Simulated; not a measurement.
# Current across vacuum gaps: Li(110) / 3.5 Å vacuum / Li(110) and others

Aim: how fast does the conductance fall with the vacuum gap, starting from Li(110) / 3.5 Å vacuum / Li(110)?

Method: plane-wave DFT, PBE, PAW files; density and current solved under bias between two reservoirs (Landauer), atoms on ideal sites.

Report form: the programs' logs are mostly left out.

## (1) Starting point

The cell holds 20 atoms: 20 Li. Cell: a = 3.040 Å, b = 3.040 Å, c = 62.175 Å, α = 90.0°, β = 90.0°, γ = 109.5°. It derives from Li. Regions: left lead, 10 atoms (10 Li); right lead, 10 atoms (10 Li). Vacuum lies along c.

## (2) Gap of 3.5 Å

The density is solved on a 7×7 mesh with one point along the slab's normal, since vacuum closes the cell; the transmission takes a finer 14×14 mesh, because tunnelling weighs small parts of the zone. The current is taken at 300 K, and the energy step of 0.036 eV resolves that Fermi function; the density is filled with the wider smearing of 0.1 eV, which the coarser mesh needs. The outer part of each lead acts as a reservoir.

a

Input file input.yaml:

```yaml
crystal:
  lattice:
    - [1.755, -2.481944802, 0.0]
    - [1.755, 2.481944802, 0.0]
    - [0.0, 0.0, 62.1750064354]
  atoms:
    - { symbol: Li, position: [0.0, 0.0, 0.1125854327] }
    - { symbol: Li, position: [0.5, 0.5, 0.1525041226] }
    - { symbol: Li, position: [0.0, 0.0, 0.1924228125] }
    - { symbol: Li, position: [0.5, 0.5, 0.2323415024] }
    - { symbol: Li, position: [0.0, 0.0, 0.2722601923] }
    - { symbol: Li, position: [0.5, 0.5, 0.3121788822] }
    - { symbol: Li, position: [0.0, 0.0, 0.3520975721] }
    - { symbol: Li, position: [0.5, 0.5, 0.392016262] }
    - { symbol: Li, position: [0.0, 0.0, 0.4319349519] }
    - { symbol: Li, position: [0.5, 0.5, 0.4718536418] }
    - { symbol: Li, position: [0.5, 0.5, 0.5281463582] }
    - { symbol: Li, position: [0.0, 0.0, 0.5680650481] }
    - { symbol: Li, position: [0.5, 0.5, 0.607983738] }
    - { symbol: Li, position: [0.0, 0.0, 0.6479024279] }
    - { symbol: Li, position: [0.5, 0.5, 0.6878211178] }
    - { symbol: Li, position: [0.0, 0.0, 0.7277398077] }
    - { symbol: Li, position: [0.5, 0.5, 0.7676584976] }
    - { symbol: Li, position: [0.0, 0.0, 0.8075771875] }
    - { symbol: Li, position: [0.5, 0.5, 0.8474958774] }
    - { symbol: Li, position: [0.0, 0.0, 0.8874145673] }
kpoints:
  mp_grid: { grid: [7, 7, 1] }
hamiltonian:
  xc: pbe
scf:
  occupations: { method: fermi_dirac, width: 0.1 }
  max_iter: 80
output:
  current_voltage:
    leads: [[4, 6], [14, 16]]
    bias: [0.25, 0.5, 1.0]
    kmesh: [14, 14]
    de: 0.036
    electrode_ends: [9, 10]
  write_potential: true
  write_density: true
  volumetric_format: npy
  elf: true
```

On the command line:

```bash
dft run input.yaml --threads 8 --pin off --max-ram 14336MiB --backend cpu --events-out ev --progress --plain --runs-dir out
```

The job ended after 2.6 min (8 threads of Arm Neoverse V2, shared host; peak memory 2.9 GiB).

Numbers from this step:

* free energy: -4093.1559 eV
* energy at zero smearing: -4092.9974 eV
* Fermi energy: 0.06476 eV
* conductance at 0 V: 5.70e14 S/m²
* conductance at 0 V per cell: 0.6409 G₀
* current at 0.25 V: 1.23e-5 A
* voltage drop at 0.25 V: 0.09822 V
* current at 0.5 V: 2.41e-5 A
* voltage drop at 0.5 V: 0.2003 V
* current at 1 V: 4.53e-5 A
* voltage drop at 1 V: 0.4161 V
* cell area: 8.712 Å²
* I/V at the lowest positive bias, per cell: 0.6335 G₀

Cell area 8.712 Å². Current through one cell, I against bias:

| bias (V) | current through one cell, I (μA) |
| --- | --- |
| 0.000 | 0 |
| 0.250 | 12.3 |
| 0.500 | 24.1 |
| 1.000 | 45.3 |

Curves for up to five of the biases; the window between the two Fermi levels is ±V/2. Table of transmission per spin, zone mean by energy, zero at the mean Fermi level; read off at these points:

| energy (eV) | 0 V | 0.25 V | 0.5 V | 1 V |
| --- | --- | --- | --- | --- |
| -0.792 | - | - | - | 0.420 |
| -0.720 | - | - | - | 0.448 |
| -0.648 | - | - | - | 0.474 |
| -0.612 | - | - | - | 0.483 |
| -0.540 | - | - | 0.499 | 0.480 |
| -0.468 | - | - | 0.516 | 0.509 |
| -0.396 | - | 0.530 | 0.530 | 0.525 |
| -0.360 | - | 0.533 | 0.537 | 0.517 |
| -0.288 | 0.558 | 0.556 | 0.551 | 0.546 |
| -0.216 | 0.582 | 0.579 | 0.565 | 0.551 |
| -0.144 | 0.599 | 0.600 | 0.598 | 0.555 |
| -0.108 | 0.611 | 0.611 | 0.604 | 0.572 |
| -0.036 | 0.614 | 0.623 | 0.606 | 0.605 |
| 0.000 | 0.649 | 0.634 | 0.626 | 0.612 |
| 0.036 | 0.655 | 0.651 | 0.634 | 0.624 |
| 0.108 | 0.666 | 0.665 | 0.645 | 0.629 |
| 0.144 | 0.671 | 0.652 | 0.664 | 0.626 |
| 0.216 | 0.676 | 0.666 | 0.664 | 0.641 |
| 0.288 | 0.677 | 0.674 | 0.663 | 0.620 |
| 0.360 | - | 0.670 | 0.647 | 0.635 |
| 0.396 | - | 0.657 | 0.654 | 0.631 |
| 0.468 | - | - | 0.652 | 0.605 |
| 0.540 | - | - | 0.623 | 0.591 |
| 0.612 | - | - | - | 0.592 |
| 0.648 | - | - | - | 0.568 |
| 0.720 | - | - | - | 0.558 |
| 0.792 | - | - | - | 0.543 |

Open channels of the leads at 0 V, zone mean against energy, zero at the Fermi level:

| energy (eV) | channels left | channels right |
| --- | --- | --- |
| -0.288 | 0.770 | 0.770 |
| -0.252 | 0.801 | 0.801 |
| -0.216 | 0.821 | 0.821 |
| -0.180 | 0.821 | 0.821 |
| -0.144 | 0.821 | 0.821 |
| -0.108 | 0.821 | 0.821 |
| -0.072 | 0.821 | 0.821 |
| -0.036 | 0.852 | 0.852 |
| 0.000 | 0.883 | 0.883 |
| 0.036 | 0.883 | 0.883 |
| 0.072 | 0.883 | 0.883 |
| 0.108 | 0.883 | 0.883 |
| 0.144 | 0.883 | 0.883 |
| 0.180 | 0.903 | 0.903 |
| 0.216 | 0.903 | 0.903 |
| 0.252 | 0.903 | 0.903 |
| 0.288 | 0.883 | 0.883 |

Table of Hartree potential energy less that at 0 V, planar mean by z:

| z (Å) | 0.25 V (eV) | 0.5 V (eV) | 1 V (eV) |
| --- | --- | --- | --- |
| 0.0 | 2.4e-4 | 0.00104 | 0.00206 |
| 2.5 | 0.0620 | 0.125 | 0.254 |
| 5.0 | 0.117 | 0.236 | 0.475 |
| 7.5 | 0.125 | 0.249 | 0.493 |
| 10.0 | 0.120 | 0.239 | 0.478 |
| 12.5 | 0.104 | 0.210 | 0.425 |
| 15.0 | 0.0796 | 0.162 | 0.334 |
| 17.5 | 0.0649 | 0.128 | 0.261 |
| 20.0 | 0.0521 | 0.106 | 0.221 |
| 22.5 | 0.0500 | 0.100 | 0.206 |
| 25.0 | 0.0573 | 0.113 | 0.220 |
| 27.5 | 0.0497 | 0.100 | 0.196 |
| 30.0 | 0.0434 | 0.0883 | 0.166 |
| 32.5 | -0.0547 | -0.107 | -0.186 |
| 35.0 | -0.0527 | -0.100 | -0.157 |
| 37.5 | -0.0634 | -0.131 | -0.260 |
| 40.0 | -0.0532 | -0.112 | -0.232 |
| 42.5 | -0.0546 | -0.109 | -0.218 |
| 45.0 | -0.0690 | -0.140 | -0.300 |
| 47.5 | -0.0853 | -0.175 | -0.370 |
| 50.0 | -0.108 | -0.219 | -0.450 |
| 52.5 | -0.121 | -0.241 | -0.489 |
| 55.0 | -0.125 | -0.249 | -0.504 |
| 57.5 | -0.111 | -0.223 | -0.452 |
| 60.0 | -0.0534 | -0.107 | -0.217 |

Valence density in the ca plane at fractional y = 0.000, with atoms of Li within 0.2 Å of it. It is the smooth field of the valence electrons, not physical close to the nuclei.

Ten steps, logarithmic in the rise over the least value, from '0' (0.0 e/Å³) to '9' (7.4 e/Å³), each cell a mean:
```
11587211111111127861111111111488400000000000
11122111111111112311111111111122100000000000
11111111111111111111111111111111000000000000
11111111111111111111111111111111000000000000
11111111111111111111111111111111000000000000
11111111111111111111111111111111000000000000
11365111111111114641111111111256200000000000
11799311111111128972111111111599500000000000
```
Columns run along c (16.0 Å, from fractional 0.71 to 0.97 of the cell), rows up along a (3.0 Å). Atoms in or near the plane, at fractional coordinates: Li at (0.73, 0.00), Li at (0.81, 0.00), Li at (0.89, 0.00).

ELF in the ca plane at fractional y = 0.000, with atoms of Li within 0.2 Å of it. It is the smooth field of the valence electrons, not physical close to the nuclei.

Ten even steps from '0' (0.02 × 1e-1) to '9' (9.88 × 1e-1), each cell a mean:
```
30498115666665107950256665540289400111000000
41010035665666300101466655552001002221000000
64211356655566531124666555565321244421000000
66545566655566665456666555566776665431000000
65433566655566653345666555566654565431000000
52000146655566410002566555554100023321000000
30154025666665203620366655541045101211000000
20699214666665118970256665530399600111000000
```
Columns run along c (16.0 Å, from fractional 0.71 to 0.97 of the cell), rows up along a (3.0 Å). Atoms in or near the plane, at fractional coordinates: Li at (0.73, 0.00), Li at (0.81, 0.00), Li at (0.89, 0.00).

Electrostatic potential energy in the ca plane at fractional y = 0.000, with atoms of Li within 0.2 Å of it. With pseudopotentials it is smooth inside the atoms' cores, unlike the true potential.

Ten even steps from '0' (-27 eV) to '9' (3 eV), each cell a mean:
```
97200589999999861027899999998400378999999999
98755899999999986568999999998755789999999999
99888999999999998889999999999988899999999999
99999999999999999999999999999999999999999999
99999999999999999999999999999999999999999999
99877899999999988788999999999877889999999999
98512789999999973147999999998622589999999999
97100489999999850016899999998300278999999999
```
Columns run along c (16.0 Å, from fractional 0.71 to 0.97 of the cell; values clipped at the 3rd and 97th percentile), rows up along a (3.0 Å). Atoms in or near the plane, at fractional coordinates: Li at (0.73, 0.00), Li at (0.81, 0.00), Li at (0.89, 0.00).

I/V at 0.25 V is 0.6335 G0 per cell.

By hand: at 1 V the transmission averages 0.586 per spin between −V/2 and V/2, so I ≈ G0 T V = 7.748×10⁻⁵ S × 0.586 × 1 V = 4.5e-5 A, against 4.5e-5 A from the program's sum.

## (3) The sweep at 4.5 Å, gap width 4.5 A, plane to plane

The electrodes are moved to 4.5 Å; the physical settings stay.

;

The cell differs from the one that the last finished run ended in (c 62.175 → 63.175 Å).

Input file input.yaml:

```yaml
crystal:
  lattice:
    - [1.755, -2.481944802, 0.0]
    - [1.755, 2.481944802, 0.0]
    - [0.0, 0.0, 63.1750064354]
  atoms:
    - { symbol: Li, position: [0.0, 0.0, 0.1108033128] }
    - { symbol: Li, position: [0.5, 0.5, 0.150090128] }
    - { symbol: Li, position: [0.0, 0.0, 0.1893769432] }
    - { symbol: Li, position: [0.5, 0.5, 0.2286637584] }
    - { symbol: Li, position: [0.0, 0.0, 0.2679505735] }
    - { symbol: Li, position: [0.5, 0.5, 0.3072373887] }
    - { symbol: Li, position: [0.0, 0.0, 0.3465242039] }
    - { symbol: Li, position: [0.5, 0.5, 0.3858110191] }
    - { symbol: Li, position: [0.0, 0.0, 0.4250978343] }
    - { symbol: Li, position: [0.5, 0.5, 0.4643846495] }
    - { symbol: Li, position: [0.5, 0.5, 0.5356153505] }
    - { symbol: Li, position: [0.0, 0.0, 0.5749021657] }
    - { symbol: Li, position: [0.5, 0.5, 0.6141889809] }
    - { symbol: Li, position: [0.0, 0.0, 0.6534757961] }
    - { symbol: Li, position: [0.5, 0.5, 0.6927626113] }
    - { symbol: Li, position: [0.0, 0.0, 0.7320494265] }
    - { symbol: Li, position: [0.5, 0.5, 0.7713362416] }
    - { symbol: Li, position: [0.0, 0.0, 0.8106230568] }
    - { symbol: Li, position: [0.5, 0.5, 0.849909872] }
    - { symbol: Li, position: [0.0, 0.0, 0.8891966872] }
kpoints:
  mp_grid: { grid: [7, 7, 1] }
hamiltonian:
  xc: pbe
scf:
  occupations: { method: fermi_dirac, width: 0.1 }
  max_iter: 80
output:
  current_voltage:
    leads: [[4, 6], [14, 16]]
    bias: [0.25, 0.5, 1.0]
    kmesh: [14, 14]
    de: 0.036
    electrode_ends: [9, 10]
  write_potential: true
  write_density: true
  volumetric_format: npy
```

The job ended after 2.7 min (8 threads; peak memory 2.8 GiB; 18 min of CPU time).

This step gave:

| Item | Value |
| --- | --- |
| free energy | -4092.9781 eV |
| energy at zero smearing | -4092.8176 eV |
| Fermi energy | 0.02437 eV |
| conductance at 0 V | 3.01e14 S/m² |
| conductance at 0 V per cell | 0.3383 G₀ |
| current at 0.25 V | 6.50e-6 A |
| voltage drop at 0.25 V | 0.1785 V |
| current at 0.5 V | 1.26e-5 A |
| voltage drop at 0.5 V | 0.3622 V |
| current at 1 V | 2.24e-5 A |
| voltage drop at 1 V | 0.7466 V |
| I/V at the lowest positive bias, per cell | 0.3355 G₀ |

Cell area 8.712 Å². Current through one cell, I against bias:

| bias (V) | current through one cell, I (μA) |
| --- | --- |
| 0.000 | 0 |
| 0.250 | 6.50 |
| 0.500 | 12.6 |
| 1.000 | 22.4 |

I/V at 0.25 V is 0.3355 G0 per cell, against 0.6335 at 3.5 Å.

## (4) Gap of 5.5 Å, plane to plane

The electrodes are moved to 5.5 Å; the physical settings stay.

The cell differs from the one that the last finished run ended in (c 63.175 → 64.175 Å).

input.yaml, the sections that differ from step 3:

```yaml
crystal:
  lattice:
    - [1.755, -2.481944802, 0.0]
    - [1.755, 2.481944802, 0.0]
    - [0.0, 0.0, 64.1750064354]
  atoms:
    - { symbol: Li, position: [0.0, 0.0, 0.1090767323] }
    - { symbol: Li, position: [0.5, 0.5, 0.147751365] }
    - { symbol: Li, position: [0.0, 0.0, 0.1864259977] }
    - { symbol: Li, position: [0.5, 0.5, 0.2251006304] }
    - { symbol: Li, position: [0.0, 0.0, 0.2637752631] }
    - { symbol: Li, position: [0.5, 0.5, 0.3024498958] }
    - { symbol: Li, position: [0.0, 0.0, 0.3411245285] }
    - { symbol: Li, position: [0.5, 0.5, 0.3797991612] }
    - { symbol: Li, position: [0.0, 0.0, 0.4184737939] }
    - { symbol: Li, position: [0.5, 0.5, 0.4571484266] }
    - { symbol: Li, position: [0.5, 0.5, 0.5428515734] }
    - { symbol: Li, position: [0.0, 0.0, 0.5815262061] }
    - { symbol: Li, position: [0.5, 0.5, 0.6202008388] }
    - { symbol: Li, position: [0.0, 0.0, 0.6588754715] }
    - { symbol: Li, position: [0.5, 0.5, 0.6975501042] }
    - { symbol: Li, position: [0.0, 0.0, 0.7362247369] }
    - { symbol: Li, position: [0.5, 0.5, 0.7748993696] }
    - { symbol: Li, position: [0.0, 0.0, 0.8135740023] }
    - { symbol: Li, position: [0.5, 0.5, 0.852248635] }
    - { symbol: Li, position: [0.0, 0.0, 0.8909232677] }
# kpoints, hamiltonian, scf, output: as in step 3
```

The job ended after 2.9 min (8 threads; peak memory 2.9 GiB; 19 min of CPU time).

Numbers from this step:

| Property | Result |
| --- | --- |
| free energy | -4092.8838 eV |
| energy at zero smearing | -4092.7216 eV |
| Fermi energy | -0.01895 eV |
| conductance at 0 V | 1.46e14 S/m² |
| conductance at 0 V per cell | 0.1641 G₀ |
| current at 0.25 V | 3.15e-6 A |
| voltage drop at 0.25 V | 0.2160 V |
| current at 0.5 V | 5.89e-6 A |
| voltage drop at 0.5 V | 0.4352 V |
| current at 1 V | 8.57e-6 A |
| voltage drop at 1 V | 0.8974 V |
| I/V at the lowest positive bias, per cell | 0.1628 G₀ |

Cell area 8.712 Å². Current through one cell, I against bias:

| bias (V) | current through one cell, I (μA) |
| --- | --- |
| 0.000 | 0 |
| 0.250 | 3.15 |
| 0.500 | 5.89 |
| 1.000 | 8.57 |

I/V at 0.25 V is 0.1628 G0 per cell, against 0.3355 at 4.5 Å.

## (5) Gap of 6.5 Å, plane to plane

The gap changes to 6.5 Å.

 

The cell differs from the one that the last finished run ended in (c 64.175 → 65.175 Å).

input.yaml, the sections that differ from step 4:

```yaml
crystal:
  lattice:
    - [1.755, -2.481944802, 0.0]
    - [1.755, 2.481944802, 0.0]
    - [0.0, 0.0, 65.1750064354]
  atoms:
    - { symbol: Li, position: [0.0, 0.0, 0.1074031348] }
    - { symbol: Li, position: [0.5, 0.5, 0.1454843708] }
    - { symbol: Li, position: [0.0, 0.0, 0.1835656068] }
    - { symbol: Li, position: [0.5, 0.5, 0.2216468428] }
    - { symbol: Li, position: [0.0, 0.0, 0.2597280788] }
    - { symbol: Li, position: [0.5, 0.5, 0.2978093148] }
    - { symbol: Li, position: [0.0, 0.0, 0.3358905508] }
    - { symbol: Li, position: [0.5, 0.5, 0.3739717868] }
    - { symbol: Li, position: [0.0, 0.0, 0.4120530228] }
    - { symbol: Li, position: [0.5, 0.5, 0.4501342589] }
    - { symbol: Li, position: [0.5, 0.5, 0.5498657411] }
    - { symbol: Li, position: [0.0, 0.0, 0.5879469772] }
    - { symbol: Li, position: [0.5, 0.5, 0.6260282132] }
    - { symbol: Li, position: [0.0, 0.0, 0.6641094492] }
    - { symbol: Li, position: [0.5, 0.5, 0.7021906852] }
    - { symbol: Li, position: [0.0, 0.0, 0.7402719212] }
    - { symbol: Li, position: [0.5, 0.5, 0.7783531572] }
    - { symbol: Li, position: [0.0, 0.0, 0.8164343932] }
    - { symbol: Li, position: [0.5, 0.5, 0.8545156292] }
    - { symbol: Li, position: [0.0, 0.0, 0.8925968652] }
# kpoints, hamiltonian, scf, output: as in step 4
```

It took 2.8 min on 8 threads; peak memory 2.9 GiB.

This step gave:

* free energy: -4092.8502 eV
* energy at zero smearing: -4092.6870 eV
* Fermi energy: -0.06155 eV
* conductance at 0 V: 5.16e13 S/m²
* conductance at 0 V per cell: 0.05800 G₀
* current at 0.25 V: 1.14e-6 A
* voltage drop at 0.25 V: 0.2362 V
* current at 0.5 V: 2.04e-6 A
* voltage drop at 0.5 V: 0.4706 V
* current at 1 V: 2.16e-6 A
* voltage drop at 1 V: 0.9509 V
* I/V at the lowest positive bias, per cell: 0.05907 G₀

Cell area 8.712 Å². Current through one cell, I against bias:

| bias (V) | current through one cell, I (μA) |
| --- | --- |
| 0.000 | 0 |
| 0.250 | 1.14 |
| 0.500 | 2.04 |
| 1.000 | 2.16 |

I/V at 0.25 V is 0.05907 G0 per cell, against 0.1628 at 5.5 Å.

By hand for the two widest gaps: β = ln(0.163/0.0591) / (6.5 − 5.5) Å = 1.01 Å⁻¹, and ħ²β²/8m = 0.9525 eV Å² × β² = 0.979 eV.

## (6) The ladder

Times are for 8 threads of Arm Neoverse V2, shared host. Results by setting:

| no. | gap width (A, plane to plane) | I/V at the lowest positive bias, per cell (G₀) | current at 0.25 V (A) | current at 0.5 V (A) | time | memory (GiB) |
| --- | --- | --- | --- | --- | --- | --- |
| 1 | 3.5 | 0.6335 | 1.23e-5 | 2.41e-5 | 2.6 min | 2.9 |
| 2 | 4.5 | 0.3355 | 6.50e-6 | 1.26e-5 | 2.7 min | 2.8 |
| 3 | 5.5 | 0.1628 | 3.15e-6 | 5.89e-6 | 2.9 min | 2.9 |
| 4 | 6.5 | 0.05907 | 1.14e-6 | 2.04e-6 | 2.8 min | 2.9 |

The runs together. The transmission per spin at 0 V, zone mean by energy, zero at the Fermi level:

| energy (eV) | 3.5 | 4.5 | 5.5 | 6.5 |
| --- | --- | --- | --- | --- |
| -0.288 | 0.558 | 0.285 | 0.114 | 0.0289 |
| -0.252 | 0.570 | 0.293 | 0.120 | 0.0314 |
| -0.216 | 0.582 | 0.300 | 0.126 | 0.0342 |
| -0.180 | 0.594 | 0.308 | 0.132 | 0.0372 |
| -0.144 | 0.599 | 0.312 | 0.138 | 0.0405 |
| -0.108 | 0.611 | 0.320 | 0.145 | 0.0442 |
| -0.072 | 0.620 | 0.327 | 0.152 | 0.0483 |
| -0.036 | 0.614 | 0.330 | 0.158 | 0.0527 |
| 0.000 | 0.649 | 0.339 | 0.164 | 0.0577 |
| 0.036 | 0.655 | 0.345 | 0.171 | 0.0630 |
| 0.072 | 0.658 | 0.348 | 0.176 | 0.0687 |
| 0.108 | 0.666 | 0.356 | 0.182 | 0.0749 |
| 0.144 | 0.671 | 0.362 | 0.187 | 0.0813 |
| 0.180 | 0.676 | 0.367 | 0.191 | 0.0875 |
| 0.216 | 0.676 | 0.369 | 0.194 | 0.0931 |
| 0.252 | 0.678 | 0.371 | 0.195 | 0.0966 |
| 0.288 | 0.677 | 0.369 | 0.196 | 0.0988 |

## (7) Results

```yaml
i_v_at_0p25_v_gap_3p5_a: 0.6335 G0 per cell
i_v_at_0p25_v_gap_4p5_a: 0.3355 G0 per cell
i_v_at_0p25_v_gap_5p5_a: 0.1628 G0 per cell
i_v_at_0p25_v_gap_6p5_a: 0.05907 G0 per cell
decay_constant_beta_over_all_gaps: 0.784 Å⁻¹
decay_constant_beta_between_the_two_widest_gaps: 1.01 Å⁻¹
apparent_barrier_2beta_2_8m_from_the_widest_gaps: 0.979 eV
```

Between the two widest gaps the current (at 0.25 V) falls by a factor of 2.8 per ångström (β = 1.0 Å⁻¹), an apparent barrier of 0.98 eV. The gaps are counted from plane to plane of nuclei. Over all gaps β is 0.78 Å⁻¹, lower, since the current saturates towards contact (0.63 G0 per cell at 3.5 Å). An apparent barrier under the work function is expected while the two surface potentials overlap. At 1 V the share of the bias that falls between the cuts in the two leads rises from 42 % at 3.5 Å to 95.1 % at 6.5 Å. On every other k-point the current at 6.5 Å differs by up to 4.2 % (at 1 V), a sign, though no proof, that the mesh serves.

[Logs are printed without paths, hosts, clocks, repeated set-up lines and the standing remarks that a program may print on its own settings, such as how far it seeks lower states.]

[Hosts, paths, dates, database ids (printed as entryN), source tags and the programs' standing remarks are cut or masked in the printed files.]
